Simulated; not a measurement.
# Scatterers in a linear Zn chain, part 3 of 5

Wanted: T(E), conductance and thermopower of the chain with each of a few defects.

DFT PBE, plane waves, PAW; relaxation of a chain's period (the session's first sound run).

So far, conductance of the lead as this run defines it (G₀): step 3 (bands of the perfect wire) 0.208.

### 5. The open system, spin none, defect two Zn replaced by C, 2 periods apart

This step: DFT PBE, plane waves, PAW; transmission of a junction in a chain.

The cell is now read as a scatterer between two semi-infinite leads, named by two sites one period apart. The scattering states in its self-consistent potential are matched to the leads' states at each energy. One point across is taken, as for a wire in vacuum.

Input file input.yaml:

```yaml
crystal:
  lattice:
    - [7.5, 0.0, 0.0]
    - [0.0, 7.5, 0.0]
    - [0.0, 0.0, 34.3053470375]
  atoms:
    - { symbol: Zn, position: [0.5, 0.5, 0.0] }
    - { symbol: Zn, position: [0.5, 0.5, 0.074876597] }
    - { symbol: Zn, position: [0.5, 0.5, 0.149753194] }
    - { symbol: Zn, position: [0.5, 0.5, 0.224629791] }
    - { symbol: Zn, position: [0.5, 0.5, 0.327896174] }
    - { symbol: Zn, position: [0.5, 0.5, 0.406310539] }
    - { symbol: C, position: [0.5, 0.5, 0.462868527] }
    - { symbol: Zn, position: [0.5, 0.5, 0.515786646] }
    - { symbol: C, position: [0.5, 0.5, 0.5687171812] }
    - { symbol: Zn, position: [0.5, 0.5, 0.6251807413] }
    - { symbol: Zn, position: [0.5, 0.5, 0.700493612] }
    - { symbol: Zn, position: [0.5, 0.5, 0.775370209] }
    - { symbol: Zn, position: [0.5, 0.5, 0.850246806] }
    - { symbol: Zn, position: [0.5, 0.5, 0.925123403] }
kpoints:
  mp_grid: { grid: [1, 1, 4] }
scf:
  occupations: { method: fermi_dirac, width: 0.05 }
hamiltonian:
  xc: pbe
output:
  transmission:
    e_range: [-2, 2]
    de: 0.035
    kmesh: [1, 1]
    reduced_basis: true
    leads: [[13, 0]]
  dos: { projected: true, e_range: [-4, 3] }
  write_potential: true
  write_density: true
  volumetric_format: npy
  elf: true
```

Launch:

```console
$ dft run input.yaml --threads 4 --pin off --max-ram 8192MiB --backend cpu --events-out ev --progress --plain --runs-dir out
```

Numbers of over 12 decimals in the logs are rounded to 6 here.

The log of the run:

```text
[...]
Crystal: 14 atoms, lattice volume = 1929.676 Å³
Basis set: ecut = 420 eV, 37683 PW (Γ)
Bands: 92, of which v1, the nominal top of the filled ones, is band 76 counted from 1 (75 counted from 0)
Symmetry: 8 space group operations
[...]
k-points: 3 of 4 (time reversal used)
[...]
SCF iter   1: F=—  HF=-40310.353928 eV  |F-HF|=—  |Δ(HF+E_count)|=         —  Δρ=6.81e-3  dr2=1.29e1  ethr=1.77e-3  ⟨swp⟩=12.3  Hψ=1551  notcnv=0  defer=2
[...]
SCF iter  14: F=-40309.924736 eV  HF=-40309.924736 eV  |F-HF|=1.97e-8  |Δ(HF+E_count)|=   1.78e-8  Δρ=8.62e-7  dr2=2.81e-8  ethr=6.58e-11  ⟨swp⟩=12.7  Hψ=764  notcnv=0
SCF 1 converged in 14 iterations: F = -40309.924736 eV  dr2 = 2.81e-8
[...]
transmission: 44 of 264 steps passed
transmission: 88 of 264 steps passed
[...]
transmission: 264 of 264 steps passed
WARN: The output density's exchange-correlation potential varies sharply where the density is thin. Do not read a vacuum level from v_tot or v_xc, or from such a field of the output density. On a cell that repeats whose density bears no net charge and no dipole along the vacuum's axis use v_es (v_loc + v_h of the components); under efield.dipole_correction with no amplitude use v_es + v_field, which holds any externa [...]
Second SCF, for the conductance: iteration 1, dr2 2.253e-1 eV
Second SCF, for the conductance: iteration 2, dr2 3.606e-2 eV
Second SCF, for the conductance: iteration 3, dr2 1.046e-2 eV
Second SCF, for the conductance: iteration 4, dr2 6.103e-4 eV
Second SCF, for the conductance: iteration 5, dr2 6.276e-4 eV
Second SCF, for the conductance: iteration 6, dr2 1.071e-4 eV
Second SCF, for the conductance: iteration 7, dr2 1.756e-4 eV
Second SCF, for the conductance: iteration 8, dr2 1.290e-5 eV
Second SCF, for the conductance: iteration 9, dr2 2.948e-5 eV
Second SCF, for the conductance: iteration 10, dr2 8.804e-7 eV
Second SCF, for the conductance: iteration 11, dr2 7.241e-8 eV
transmission: 44 of 264 steps passed
transmission: 88 of 264 steps passed
[...]
transmission: 264 of 264 steps passed
SCF converged after 14 iterations
Free energy (F): -40309.924736 eV
[...]
Internal energy: -40309.824698 eV  (E = F + TS)
E sigma→0 (E₀):  -40309.874717 eV
Entropy (-TS):   -0.100038 eV (-7.146 meV/atom)
Fermi energy:    -1.780316 eV
[...]
--- Band table (eV) ---
  k-point 0: bands = [... 72 lower, -2.6881, -2.4343, -2.4343, -1.7999, -1.6588, -1.6588, -1.5020, -1.5020, ... 12 higher]
  k-point 1: bands = [... 72 lower, -2.6216, -2.4343, -2.4343, -1.8780, -1.6589, -1.6589, -1.5017, -1.5017, ... 12 higher]
  k-point 2: bands = [... 72 lower, -2.5499, -2.4342, -2.4342, -1.9587, -1.6591, -1.6591, -1.5013, -1.5013, ... 12 higher]
--- Transmission ---
  basis      : 497 plane waves across, 44 finite elements along
  points     : 1, standing for a mesh of 1 x 1
  filling    : by the input's occupations and mesh, since a second SCF (11 iterations) under fermi_dirac of width 0.025852 eV on a mesh of 1 x 1 x 12 was given up (it leaves the leads farther from neutral, as where the junction pins its level). The conductance of leads with a gap can be off by orders of magnitude
[...]
crystal 0  : Zn1, at the sites [13, 0], period 2.5687 Å, over 20.55 Å; its Hamiltonian steps by up to 62.6 meV: too much for a lead, lay more layers or, if its atoms are ordered, name the step of that order
[...]
filled         : 22.9 meV under the level at which it is neutral
    channels       : 0.000000e0 a spin
[...]
slowest decay  : 0.0132 /Å at (0.0000, 0.0000)
  junction   : crystal 0 to crystal 0, -0.59 to 31.15 Å
    transmission   : 0.000000e0 a spin
    error estimate : 2.818063e-10 a spin from the reduction of the transverse basis, at the most 1.111776e-5 at -0.040000 eV
    conductance    : 1.3265e13 S/m² at 300 K (1.3105e13 on every other energy)
    error estimate : 1.2 % from the energy spacing and 0.0 % from band edges of the leads and from resonances (wavevectors taken as independent; lower de), 0.1 % from the reduction of the transverse basis, 476.4 % from the steps of its leads' Hamiltonians or their offsets (lay more layers), 52.6 % from the distance to neutral
    resistance     : 4.5207e-2 Ω µm² beyond half of each lead's own
```

Run time: 2.4 min. Hardware: 4 threads of Arm Neoverse V1, shared host; peak memory 3.7 GiB; 9.3 min of CPU time.

This step gave:

* energy at zero smearing: -40309.8747 eV
* transmission at the energy nearest the Fermi level, one spin: 0
* step of the lead's Hamiltonian: 62.6 meV
* slowest decay in the lead at the energy nearest the Fermi level: 0.0132 Å⁻¹
* conductance of the junction: 0.09630 G₀

The transmission, one spin by energy, zero at the Fermi level:

energy (eV), transmission, one spin and a bar:
```
   -2.000      0.086 ######
   -1.895      0.069 #####
   -1.790      0.058 ####
   -1.685      0.050 ###
   -1.615      0.047 ###
   -1.510      0.043 ###
   -1.405      0.041 ###
   -1.300      0.040 ###
   -1.195      0.040 ###
   -1.090      0.042 ###
   -0.985      0.045 ###
   -0.915      0.047 ###
   -0.810      0.053 ####
   -0.705      0.062 ####
   -0.600      0.074 #####
   -0.495      0.093 ######
   -0.390      0.124 ########
   -0.285      0.176 ############
   -0.215      0.232 ###############
   -0.110      0.381 #########################
   -0.075      0.451 ##############################
   -0.005      0.000 
    0.100      0.000 
    0.205      0.000 
    0.310      0.000 
    0.415      0.000 
    0.485      0.000 
    0.590      0.000 
    0.660      0.183 ############
    0.695      0.164 ###########
    0.800      0.122 ########
    0.905      0.095 ######
    1.010      0.078 #####
    1.115      0.066 ####
    1.185      0.061 ####
    1.290      0.054 ####
    1.395      0.050 ###
    1.500      0.047 ###
    1.605      0.047 ###
    1.710      0.049 ###
    1.815      0.055 ####
    1.885      0.066 ####
```

The open channels of the lead, one spin by energy, zero at the Fermi level:

energy (eV), open channels of the lead, one spin and a bar:
```
   -2.000       1.00 ##########
   -1.790       1.00 ##########
   -1.615       1.00 ##########
   -1.405       1.00 ##########
   -1.195       1.00 ##########
   -0.985       1.00 ##########
   -0.810       1.00 ##########
   -0.600       1.00 ##########
   -0.390       1.00 ##########
   -0.215       1.00 ##########
   -0.005       0.00 
    0.205       2.00 ####################
    0.415       2.00 ####################
    0.590       2.00 ####################
    0.800       3.00 ##############################
    1.010       3.00 ##############################
    1.185       3.00 ##############################
    1.395       3.00 ##############################
    1.605       3.00 ##############################
    1.815       3.00 ##############################
```

Projected DOS an atom over height of the atomic layer and energy from the Fermi level. Layers: Zn Zn Zn Zn Zn Zn C Zn C Zn Zn Zn Zn Zn (hydrogen named only where alone); broadened by a Gaussian of 0.15 eV, since few k-points sample the long cell.

Ten even steps from '0' (0.00 states/eV) to '9' (4.56 states/eV), each cell a mean:
```
00000000000000
00000000000000
00000100000000
00000000000000
00000030300000
00000090800000
00000130300000
00000030300000
00000090900000
00000030300000
00000000000000
00000000000000
00010000000000
00010000000100
00000000000000
00001010100000
00012010100000
00002010000000
00001000100000
00011000110000
01011110010001
01013421110001
```
Columns: height of the atomic layer (Å) from 0 to 31.7 (not evenly spaced); rows upwards: energy from the Fermi level (eV) from -3.98 to 1.47.

ELF in the ca plane at fractional y = 0.500, with atoms of Zn and C within 0.2 Å of it. It is the smooth field of the valence electrons, not physical close to the nuclei.

Values, 11 rows by 16 columns, each cell a mean:
```
0.00 0.02 0.03 0.02 0.01 0.00 0.01 0.00 0.00 0.00 0.01 0.01 0.00 0.00 0.00 0.01
0.03 0.07 0.08 0.07 0.05 0.03 0.05 0.04 0.02 0.04 0.07 0.08 0.04 0.02 0.03 0.07
0.18 0.26 0.24 0.24 0.22 0.18 0.20 0.13 0.12 0.18 0.20 0.20 0.18 0.13 0.12 0.23
0.30 0.31 0.45 0.39 0.26 0.37 0.34 0.21 0.39 0.52 0.30 0.28 0.51 0.42 0.20 0.35
0.20 0.17 0.51 0.36 0.12 0.35 0.28 0.13 0.63 0.71 0.25 0.21 0.71 0.67 0.14 0.26
0.12 0.09 0.50 0.32 0.01 0.30 0.21 0.03 0.65 0.53 0.18 0.13 0.56 0.66 0.05 0.19
0.24 0.22 0.51 0.38 0.18 0.37 0.31 0.17 0.59 0.72 0.28 0.24 0.71 0.63 0.18 0.30
0.29 0.33 0.40 0.37 0.28 0.34 0.32 0.20 0.30 0.40 0.28 0.27 0.40 0.31 0.19 0.34
0.12 0.20 0.18 0.18 0.16 0.12 0.15 0.10 0.08 0.12 0.16 0.17 0.13 0.08 0.09 0.18
0.01 0.04 0.06 0.05 0.02 0.01 0.03 0.02 0.01 0.02 0.05 0.05 0.02 0.01 0.02 0.04
0.00 0.01 0.03 0.02 0.00 0.00 0.00 0.00 0.00 0.00 0.00 0.00 0.00 0.00 0.00 0.00
```
Columns run along c (16.0 Å, from fractional 0.20 to 0.67 of the cell), rows up along a (7.5 Å). Atoms in or near the plane, at fractional coordinates: Zn at (0.22, 0.50), Zn at (0.33, 0.50), Zn at (0.41, 0.50), C at (0.46, 0.50), Zn at (0.52, 0.50), C at (0.57, 0.50), Zn at (0.63, 0.50).

Electrostatic potential energy in the ca plane at fractional y = 0.500, with atoms of Zn and C within 0.2 Å of it. With pseudopotentials it is smooth inside the atoms' cores, unlike the true potential.

Ten even steps from '0' (-44 eV) to '9' (3 eV), each cell a mean:
```
99999999999999999999999999999999999999999999
99999999999999999999999999999999999999999999
99999999999999999999999999999999999999999999
99999999999999999999999999999999999999999999
99999999999999999999999999999999999999999999
99999999999999999999999999999999999999999999
98889999999888999998899999999989999999998899
86557999998656899875579988898656898889865679
63114899986212589731137731475212673148621148
51002799984000378610016500063000450006400027
61003799985100488620026610273001561027510037
85336899997434689853358865787434786578843368
88778999998878899987789999999878999999987889
99999999999999999999999999999999999999999999
99999999999999999999999999999999999999999999
99999999999999999999999999999999999999999999
99999999999999999999999999999999999999999999
99999999999999999999999999999999999999999999
99999999999999999999999999999999999999999999
99999999999999999999999999999999999999999999
```
Columns run along c (16.0 Å, from fractional 0.20 to 0.67 of the cell; values clipped at the 3rd and 97th percentile), rows up along a (7.5 Å). Atoms in or near the plane, at fractional coordinates: Zn at (0.22, 0.50), Zn at (0.33, 0.50), Zn at (0.41, 0.50), C at (0.46, 0.50), Zn at (0.52, 0.50), C at (0.57, 0.50), Zn at (0.63, 0.50).

Valence density in the ca plane at fractional y = 0.500, with atoms of Zn and C within 0.2 Å of it. It is the smooth field of the valence electrons, not physical close to the nuclei.

Ten steps, logarithmic in the rise over the least value, from '0' (0 e/Å³) to '9' (33 e/Å³), each cell a mean:
```
00000000000000000000000000000000000000000000
00000000000000000000000000000000000000000000
00000000000000000000000000000000000000000000
00000000000000000000000000000000000000000000
00000000000000000000000000000000000000000000
00000000000000000000000000000000000000000000
00000000000000000000000000000000000000000000
11221000000122100012211111111221111111112210
14652100001465211136632233322564223332246521
26994100012798311259952333333897334333269841
25873100012687311148842233323786233332258731
12332000001243110123321122212332122221123311
01110000000111000001100011100111001110011100
00000000000000000000000000000000000000000000
00000000000000000000000000000000000000000000
00000000000000000000000000000000000000000000
00000000000000000000000000000000000000000000
00000000000000000000000000000000000000000000
00000000000000000000000000000000000000000000
00000000000000000000000000000000000000000000
```
Columns run along c (16.0 Å, from fractional 0.20 to 0.67 of the cell), rows up along a (7.5 Å). Atoms in or near the plane, at fractional coordinates: Zn at (0.22, 0.50), Zn at (0.33, 0.50), Zn at (0.41, 0.50), C at (0.46, 0.50), Zn at (0.52, 0.50), C at (0.57, 0.50), Zn at (0.63, 0.50).

By hand: the program gives 1.3265 × 10^13 S/m² over the cell's cross-section of 56.25 Å² = 5.625 × 10^-19 m², so one cell conducts 7.462 × 10^-6 S. Divided by G0 = 2e²/h = 7.748 × 10^-5 S this is 0.0963 G0, a resistance of 134 kΩ.

The conductance is 0.0963 G₀, with 0 channels a spin open in the lead; the transmission at the nearest energy alone would give 0 G₀, so T(E) varies within the thermal window. The lead's Hamiltonian steps by 62.6 meV, which the program calls too much for a lead. The largest term of the program's error estimate is 476 %.

(Continued in part 4 of 5.)

[Logs are printed without paths, hosts, clocks, repeated set-up lines and the standing remarks that a program may print on its own settings, such as how far it seeks lower states.]

[Hosts, paths, dates, database ids (printed as entryN), source tags and the programs' standing remarks are cut or masked in the printed files.]
